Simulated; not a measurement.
# TaV2 in the C11b ordering: lattice stability ahead of a resistivity run

The plan: relax TaV2 in the C11b ordering, check its phonons, and, if the lattice is stable, compute its Eliashberg function and ρ(T).

Main program and level: unnamed code; DFT PBEsol, scalar-relativistic, plane waves, PAW.

The structure was built from a prototype and need not be the compound's stable phase.

## (1) The structure

It takes space group I4/mmm (No. 139, tetragonal). The conventional cell has a = 3.123 Å, b = 3.123 Å, c = 9.368 Å, α = 90.00°, β = 90.00°, γ = 90.00°. Ta has 8 V at 2.70 Å nearest. V has 4 V at 2.70 Å and 4 Ta at 2.70 Å nearest. Farther neighbours are not listed.

## (2) Rough relaxation

The start is far from rest, so a relaxation with loose thresholds does the first part.

The input, input.yaml:

```yaml
crystal:
  lattice:
    - [3.12271, 0.0, 0.0]
    - [0.0, 3.12271, 0.0]
    - [1.56136, 1.56136, 4.68407]
  atoms:
    - { symbol: Ta, position: [0.0, 0.0, 0.0] }
    - { symbol: V, position: [0.66666667, 0.66666667, 0.66666667] }
    - { symbol: V, position: [0.33333333, 0.33333333, 0.33333333] }
kpoints:
  mp_grid: { grid: [6, 6, 6] }
hamiltonian:
  xc: pbesol
scf:
  occupations: { method: gaussian, width: 0.1 }
output:
  forces: true
  stress: true
  eigenvalues: true
relax:
  adjacent_minimum: "off"
  f_tol: 0.05
  max_steps: 80
  cell: { stress_tol: 0.5 }
```

Run with:

```console
$ dft run input.yaml --threads 4 --pin off --max-ram 8192MiB --backend cpu --events-out ev --progress --plain --runs-dir out
```

Numbers of over 12 decimals in the logs are rounded to 6 here.

The program printed:

```text
The last accepted step is kept in <dir> (removed where the run ends without a failure and the disk answers)
Engine: dft, x86_64-unknown-linux-gnu
Pseudopotentials: kind: paw
Pseudopotential: Ta, paw, valence charge 13, recommended cutoff 420 eV (normal), Ta.paw
Pseudopotential: V, paw, valence charge 13, recommended cutoff 420 eV (normal), V.paw
Functional definition: PBEsol
  exchange = pbesol_x
  correlation = pbesol_c
Crystal: 3 atoms, lattice volume = 45.676 Å³
Basis set: ecut = 420 eV, 915 PW (Γ), exchange–correlation on 48×48×72 points (8 copies of the dense FFT grid, shifted against one another)
Bands: 24, of which v1, the nominal top of the filled ones, is band 20 counted from 1 (19 counted from 0)
Symmetry: 16 space group operations
Space group: I4/mmm (ITA 139), of the structure as read, at distance tolerance 3.6e-5 Å
k-points: 30 of 216
Non-local potential: Ta, projectors of the file, l = 0: 3, l = 1: 2, l = 2: 2, l = 3: 1
Non-local potential: V, projectors of the file, l = 0: 3, l = 1: 2, l = 2: 3, l = 3: 1
PAW form: soft (Blöchl's): semilocal exchange-correlation on the pseudo side does not see the compensation charge
PAW frozen core: Ta, regenerated for the run's functional, and the local potential with it (the file was generated under x = pbe(κ = 0.804, μ = 0.219515), c = pbe(β = 0.066725))
PAW frozen core: V, regenerated for the run's functional, and the local potential with it (the file was generated under x = pbe(κ = 0.804, μ = 0.219515), c = pbe(β = 0.066725))
PAW one-centre angular grid: Ta, 590 points (default); XC on 64 Gauss nodes
PAW one-centre angular grid: V, 590 points (default); XC on 64 Gauss nodes
Initial density: superposition of atomic densities (neutral atoms: chi_scale 0, normalization atom), corrected by the library's trained network
Initial wavefunctions: pseudopotential atomic-orbital guess
Functional: x = pbesol(κ = 0.804, μ = 0.123457), c = pbesol(β = 0.046)
SCF iter   1: F=—  HF=-15576.863390 eV  |F-HF|=—  |Δ(HF+E_count)|=         —  Δρ=4.88e-3  dr2=1.88e-2  ethr=1.77e-3  ⟨swp⟩=4.2  Hψ=2566  notcnv=0
preconditioner: auto → Kerker (q_TF=auto, 2.657 Å⁻¹)  [metal: Δε(μ)=0.011 eV  Ē_g=3.306 eV  σ=0.100 eV  W_gap=0.06  n_scr=10 (ndim 8)  ℏωp=21.3 eV  f_vac=0.000  D(μ)=7.46/eV (n_scr^D=120)]
SCF iter   2: F=—  HF=-15576.861987 eV  |F-HF|=—  |Δ(HF+E_count)|=   1.40e-3  Δρ=2.44e-3  dr2=4.58e-3  ethr=4.83e-5  ⟨swp⟩=1.8  Hψ=1072  notcnv=0
SCF iter   3: F=—  HF=-15576.861188 eV  |F-HF|=—  |Δ(HF+E_count)|=   7.99e-4  Δρ=3.24e-4  dr2=5.58e-5  ethr=1.17e-5  ⟨swp⟩=2.0  Hψ=914  notcnv=0
SCF iter   4: F=—  HF=-15576.861170 eV  |F-HF|=—  |Δ(HF+E_count)|=   1.76e-5  Δρ=7.19e-5  dr2=2.30e-6  ethr=1.43e-7  ⟨swp⟩=2.1  Hψ=951  notcnv=0
SCF iter   5: F=—  HF=-15576.861170 eV  |F-HF|=—  |Δ(HF+E_count)|=   4.88e-7  Δρ=3.58e-5  dr2=5.97e-7  ethr=5.91e-9  ⟨swp⟩=2.4  Hψ=1118  notcnv=0
SCF iter   6: F=-15576.861170 eV  HF=-15576.861170 eV  |F-HF|=7.24e-8  |Δ(HF+E_count)|=   9.03e-8  Δρ=1.11e-5  dr2=8.39e-8  ethr=2.56e-10  ⟨swp⟩=3.3  Hψ=2492  notcnv=0
SCF 1 converged in 6 iterations: F = -15576.861170 eV  dr2 = 8.39e-8
  greatest PAW one-centre occupation: 1.000 electrons in one spin orbital (limit 2), on the Ta atom at site 0 (counted from 0), in its partial waves of l = 0
relax step   1: F+E_penalty+E_count = -15576.86116963 eV  Δ(F+E_penalty+E_count) = +0.000e0 eV  max|allowed force component| = 6.840e-1 eV/Å  Δτ_max = 0.0000 Å  P = -7.189 GPa  Ω = 45.676 Å³  (6 SCF iters, dr2 threshold 1.00e-7 eV, accepted)
Crystal: 3 atoms, lattice volume = 42.265 Å³
Basis set: ecut = 420 eV, 811 PW (Γ), exchange–correlation on 48×48×72 points (8 copies of the dense FFT grid, shifted against one another)
Initial density: handed on by an earlier stage of this run
Initial wavefunctions: those handed on with the density
iter 1 solved again at ethr=1.04e-3 eV; its pass at ethr=3.10e-3 eV (dr2=4.06e-1 eV) is discarded
SCF iter   1: F=—  HF=-15577.009533 eV  |F-HF|=—  |Δ(HF+E_count)|=         —  Δρ=1.79e-2  dr2=4.07e-1  ethr=1.04e-3  ⟨swp⟩=1.0  Hψ=4200  notcnv=0
preconditioner: auto → Kerker (q_TF=auto, 2.692 Å⁻¹)  [metal: Δε(μ)=0.070 eV  Ē_g=3.591 eV  σ=0.100 eV  W_gap=0.38  n_scr=10 (ndim 8)  ℏωp=22.1 eV  f_vac=0.000  D(μ)=4.81/eV (n_scr^D=62)]
SCF iter   2: F=—  HF=-15576.970253 eV  |F-HF|=—  |Δ(HF+E_count)|=   3.93e-2  Δρ=8.18e-3  dr2=9.45e-2  ethr=1.04e-3  ⟨swp⟩=2.1  Hψ=872  notcnv=0
SCF iter   3: F=—  HF=-15576.955087 eV  |F-HF|=—  |Δ(HF+E_count)|=   1.52e-2  Δρ=1.51e-3  dr2=2.41e-3  ethr=2.42e-4  ⟨swp⟩=1.9  Hψ=861  notcnv=0
SCF iter   4: F=—  HF=-15576.954567 eV  |F-HF|=—  |Δ(HF+E_count)|=   5.20e-4  Δρ=4.97e-4  dr2=1.32e-4  ethr=6.17e-6  ⟨swp⟩=1.9  Hψ=934  notcnv=0  defer=1
SCF iter   5: F=—  HF=-15576.954545 eV  |F-HF|=—  |Δ(HF+E_count)|=   2.21e-5  Δρ=9.05e-5  dr2=3.92e-6  ethr=3.38e-7  ⟨swp⟩=2.0  Hψ=921  notcnv=0  defer=1
SCF iter   6: F=-15576.954544 eV  HF=-15576.954545 eV  |F-HF|=8.84e-8  |Δ(HF+E_count)|=   5.92e-7  Δρ=2.27e-5  dr2=1.66e-7  ethr=7.69e-10  ⟨swp⟩=6.8  Hψ=3254  notcnv=0
SCF 2 converged in 6 iterations: F = -15576.954544 eV  dr2 = 1.66e-7
relax step   2: F+E_penalty+E_count = -15576.95454450 eV  Δ(F+E_penalty+E_count) = -9.337e-2 eV  max|allowed force component| = 4.494e-1 eV/Å  Δτ_max = 0.0631 Å  P = +6.981 GPa  Ω = 42.265 Å³  energy of the carried Pulay correction = +1.300e-3 eV  (6 SCF iters, dr2 threshold 3.00e-7 eV, accepted)
Crystal: 3 atoms, lattice volume = 43.297 Å³
Basis set: ecut = 420 eV, 859 PW (Γ), exchange–correlation on 48×48×72 points (8 copies of the dense FFT grid, shifted against one another)
iter 1 solved again at ethr=7.78e-5 eV; its pass at ethr=3.10e-3 eV (dr2=3.04e-2 eV) is discarded
SCF iter   1: F=—  HF=-15577.000127 eV  |F-HF|=—  |Δ(HF+E_count)|=         —  Δρ=5.40e-3  dr2=3.02e-2  ethr=7.78e-5  ⟨swp⟩=1.0  Hψ=3960  notcnv=0
preconditioner: auto → Kerker (q_TF=auto, 2.681 Å⁻¹)  [metal: Δε(μ)=0.028 eV  Ē_g=3.526 eV  σ=0.100 eV  W_gap=0.15  n_scr=10 (ndim 8)  ℏωp=21.9 eV  f_vac=0.000  D(μ)=4.99/eV (n_scr^D=62)]
SCF iter   2: F=—  HF=-15576.997610 eV  |F-HF|=—  |Δ(HF+E_count)|=   2.52e-3  Δρ=1.92e-3  dr2=4.12e-3  ethr=7.74e-5  ⟨swp⟩=1.5  Hψ=755  notcnv=0
SCF iter   3: F=—  HF=-15576.997146 eV  |F-HF|=—  |Δ(HF+E_count)|=   4.64e-4  Δρ=5.23e-4  dr2=1.96e-4  ethr=1.06e-5  ⟨swp⟩=1.9  Hψ=807  notcnv=0
SCF iter   4: F=—  HF=-15576.997116 eV  |F-HF|=—  |Δ(HF+E_count)|=   2.99e-5  Δρ=1.52e-4  dr2=1.22e-5  ethr=5.04e-7  ⟨swp⟩=2.1  Hψ=889  notcnv=0
SCF iter   5: F=—  HF=-15576.997114 eV  |F-HF|=—  |Δ(HF+E_count)|=   2.50e-6  Δρ=3.99e-5  dr2=7.72e-7  ethr=3.12e-8  ⟨swp⟩=2.0  Hψ=920  notcnv=0
SCF iter   6: F=-15576.997114 eV  HF=-15576.997114 eV  |F-HF|=2.17e-8  |Δ(HF+E_count)|=   5.90e-8  Δρ=8.66e-6  dr2=2.70e-8  ethr=7.69e-10  ⟨swp⟩=5.5  Hψ=2807  notcnv=0
SCF 3 converged in 6 iterations: F = -15576.997114 eV  dr2 = 2.70e-8
relax step   3: F+E_penalty+E_count = -15576.99711352 eV  Δ(F+E_penalty+E_count) = -4.257e-2 eV  max|allowed force component| = 3.325e-1 eV/Å  Δτ_max = 0.0141 Å  P = +1.730 GPa  Ω = 43.297 Å³  energy of the carried Pulay correction = +8.957e-4 eV  (6 SCF iters, dr2 threshold 3.00e-7 eV, accepted)
[...]
relax step   4: F+E_penalty+E_count = -15577.00924574 eV  Δ(F+E_penalty+E_count) = -1.213e-2 eV  max|allowed force component| = 1.675e-1 eV/Å  Δτ_max = 0.0407 Å  P = +0.005 GPa  Ω = 43.706 Å³  energy of the carried Pulay correction = +7.385e-4 eV  (6 SCF iters, dr2 threshold 3.00e-7 eV, accepted)
[...]
relax step   5: F+E_penalty+E_count = -15577.01244080 eV  Δ(F+E_penalty+E_count) = -3.195e-3 eV  max|allowed force component| = 2.393e-2 eV/Å  Δτ_max = 0.0056 Å  P = -0.155 GPa  Ω = 43.723 Å³  energy of the carried Pulay correction = +7.319e-4 eV  (6 SCF iters, dr2 threshold 3.00e-7 eV, accepted)
[...]
relax step   6: F+E_penalty+E_count = -15577.01289647 eV  Δ(F+E_penalty+E_count) = -4.557e-4 eV  max|allowed force component| = 3.961e-4 eV/Å  Δτ_max = 0.0008 Å  P = -0.012 GPa  Ω = 43.692 Å³  energy of the carried Pulay correction = +7.437e-4 eV  (6 SCF iters, dr2 threshold 3.00e-7 eV, accepted)
Initial wavefunctions: pseudopotential atomic-orbital guess (no wavefunctions were taken with the density)
iter 1 solved again at ethr=3.32e-8 eV; its pass at ethr=3.10e-3 eV (dr2=1.30e-5 eV) is discarded
SCF iter   1: F=—  HF=-15577.012265 eV  |F-HF|=—  |Δ(HF+E_count)|=         —  Δρ=7.34e-5  dr2=2.63e-7  ethr=3.32e-8  ⟨swp⟩=3.8  Hψ=4594  notcnv=0
SCF iter   2: F=—  HF=-15577.012258 eV  |F-HF|=—  |Δ(HF+E_count)|=   7.27e-6  Δρ=3.95e-5  dr2=1.20e-7  ethr=6.74e-10  ⟨swp⟩=2.0  Hψ=1266  notcnv=0
SCF iter   3: F=—  HF=-15577.012258 eV  |F-HF|=—  |Δ(HF+E_count)|=   7.21e-8  Δρ=5.56e-6  dr2=5.14e-9  ethr=3.09e-10  ⟨swp⟩=2.6  Hψ=1160  notcnv=0
iter 4 did not close the SCF: its close was put off for the readings that it lacked (scf_convergence_deferred on its scf_iter line)
SCF iter   4: F=-15577.012258 eV  HF=-15577.012258 eV  |F-HF|=5.13e-10  |Δ(HF+E_count)|=  9.93e-10  Δρ=1.37e-6  dr2=1.02e-9  ethr=1.32e-11  ⟨swp⟩=2.7  Hψ=1125  notcnv=0
iter 5 did not close the SCF: its close was put off for the readings that it lacked (scf_convergence_deferred on its scf_iter line)
SCF iter   5: F=-15577.012258 eV  HF=-15577.012258 eV  |F-HF|=3.64e-12  |Δ(HF+E_count)|=  1.49e-10  Δρ=2.19e-7  dr2=1.05e-11  ethr=2.62e-12  ⟨swp⟩=2.0  Hψ=867  notcnv=0
SCF iter   6: F=-15577.012258 eV  HF=-15577.012258 eV  |F-HF|=5.46e-12  |Δ(HF+E_count)|=  3.64e-12  Δρ=3.78e-8  dr2=3.15e-13  ethr=1.00e-12  ⟨swp⟩=1.5  Hψ=1580  notcnv=0
SCF 7 converged in 6 iterations: F = -15577.012258 eV  dr2 = 3.15e-13
relax step   7: F+E_penalty+E_count = -15577.01225775 eV  Δ(F+E_penalty+E_count) = +6.387e-4 eV  max|allowed force component| = 3.159e-4 eV/Å  Δτ_max = 0.0000 Å  P = -0.018 GPa  Ω = 43.692 Å³  stress off target by 5.67e-2 GPa  SCF on the basis re-selected at this cell (its energy is not comparable with the rows above)  (6 SCF iters)
basis re-selected at this cell: Δ(F+E_penalty+E_count) = +6.387e-4 eV, ΔP = -0.006 GPa vs the last step (what re-selecting the basis moved, of the pressure what is left beyond the Pulay correction that the steps carried, after the strain that the cell walked since its last selection, with what the two solves' SCF thresholds leave and, on support functions, any second-order correction that the steps lacked; it is no m [...]
SCF converged after 6 iterations
Free energy (F): -15577.012258 eV
Harris-Foulkes:  -15577.012258 eV  (|F-HF|=5.46e-12)
Internal energy: -15576.992467 eV  (E = F + TS)
E sigma→0 (E₀):  -15577.002362 eV
Entropy (-TS):   -0.019791 eV (-6.597 meV/atom)
Fermi energy:    17.858047 eV
--- Per-component energies (eV) ---
  E_band       = -365.614455
  E_kinetic    = 1041.400914
  E_local      = -2353.393401  (includes V_loc(G=0)·N_el)
  E_nonlocal   = -69.674795
  E_hartree    = 1030.752399
  E_xc         = -476.781931
  E_vxc        = -534.649460  (∫ρ·V_xc dr)
  E_paw        = -10445.943388  (= ΣΔE_a)
  E_vpaw       = -510.803147  (= ΣTr[D̂ρ^β])
  E_aug_tail   = 0.000641  (compensation charges beyond the density's cutoff)
  E_ewald      = -4303.865911
  E_core_change = 0.513005  (= ΣΔE_core)
  E_smearing   = -0.019791  (= −TS)
  E_closure    = -0.000000  (closes the sum)
  Σ components = -15577.012258   (vs F -15577.012258, Δ=0.00e0)
--- Forces (eV/Å), atoms counted from 1 ---
  atom   1  Ta     0.00000000    -0.00000000     0.00000000
  atom   2  V     -0.00000000    -0.00000000    -0.00031586
  atom   3  V      0.00000000     0.00000000     0.00031586
  max |Σ_I F_I| component: 1.73e-18 eV/Å
--- Stress (GPa, compression-positive) ---
       -0.055352       0.000000       0.000000
        0.000000      -0.055352       0.000000
        0.000000       0.000000       0.056674
  P = ⅓ Tr σ = -0.0180 GPa (-0.180 kbar)
--- Band table (eV; the first three rows and the last of 30) ---
  k-point 0: bands = [... 16 lower, 15.8031, 18.3200, 18.3200, 18.3216, 19.5713, 19.5713, 20.5259, 20.6408]
  k-point 1: bands = [... 16 lower, 16.4836, 18.3069, 18.3069, 18.3870, 19.1244, 19.1244, 20.2829, 20.5912]
  k-point 2: bands = [... 16 lower, 17.4711, 18.2913, 18.2913, 18.5432, 18.6425, 18.6425, 19.6284, 20.3237]
  k-point 29: bands = [... 16 lower, 16.6251, 17.0001, 17.1357, 18.3204, 19.2111, 20.2279, 20.5606, 20.5858]
--- Relaxed structure (6 steps of the walk, 6 accepted, 1 SCFs on fresh bases) ---
  F+E_penalty+E_count = -15577.01225775 eV   max|allowed force component| = 3.159e-4 eV/Å   (the final SCF, on the basis selected at the relaxed cell)
  cell:  # Å, volume = 43.6922 Å³
    - [3.050600, -4.344897048429469e-13, -1.6281780521716658e-6]
    - [-4.344897048422279e-13, 3.050600, -1.6281780521703188e-6]
    - [1.525302, 1.525302, 4.694969]
  atoms:
    - { symbol: Ta, position: [0, 0, 0] }
    - { symbol: V, position: [0.678565, 0.678565, 0.642870] }
    - { symbol: V, position: [0.321435, 0.321435, 0.357130] }
```

It took 3.8 s on 4 threads of Intel Xeon Platinum 8375C at 2.90GHz (Ice Lake), shared host; peak memory 0.45 GiB.

This run has no spin polarisation, although V can carry a moment.

Relaxation path:

| step | energy less that of the first step (eV) | largest force component (eV/Å) | pressure (GPa) | volume (Å³) |
| --- | --- | --- | --- | --- |
| 1 | 0.0000 | 0.6840 | -7.19 | 45.68 |
| 2 | -0.0934 | 0.4494 | 6.98 | 42.26 |
| 3 | -0.1359 | 0.3325 | 1.73 | 43.30 |
| 4 | -0.1481 | 0.1675 | 0.00 | 43.71 |
| 5 | -0.1513 | 0.0239 | -0.15 | 43.72 |
| 6 | -0.1517 | 0.0004 | -0.01 | 43.69 |
| 7* | -0.1511 | 0.0003 | -0.02 | 43.69 |

Relaxation steps marked * repeat the geometry before them on a plane-wave basis chosen anew for their cell, so energy and pressure can jump there.

The run keeps the 16 symmetry operations that it works with, so distortions that break them were not tested.

| conventional cell, symmetrised | before | after | change |
| --- | --- | --- | --- |
| a (Å) | 3.123 | 3.051 | -2.3 % |
| b (Å) | 3.123 | 3.051 | -2.3 % |
| c (Å) | 9.368 | 9.390 | +0.2 % |
| volume (Å³/atom) | 15.23 | 14.56 | -4.3 % |

The atoms that moved most (Å, as changes of fractional coordinates times the final cell):

| atom | dx | dy | dz | length |
| --- | --- | --- | --- | --- |
| V2 | 0.000 | 0.000 | -0.112 | 0.112 |
| V3 | 0.000 | 0.000 | 0.112 | 0.112 |

Final coordinates:

```xyz
3
Lattice="3.0506 0.0000 0.0000 0.0000 3.0506 0.0000 1.5253 1.5253 4.6950" Properties=species:S:1:pos:R:3 pbc="T T T"
Ta    0.0000    0.0000    0.0000
V     3.0506    3.0506    3.0183
V     1.5253    1.5253    1.6767
```

This step gave:

```yaml
pressure: -0.01801 GPa
volume_per_atom: 14.56 Å³
metallic_on_mesh: yes
gap_on_the_k_mesh: 0 eV
```

The largest force is now 3.2e-4 eV/Å and the largest stress component 0.057 GPa.

(Part 1 of 4 ends here.)

[Logs are printed without paths, hosts, clocks, repeated set-up lines and the standing remarks that a program may print on its own settings, such as how far it seeks lower states.]

[Hosts, paths, dates, database ids (printed as entryN), source tags and the programs' standing remarks are cut or masked in the printed files.]
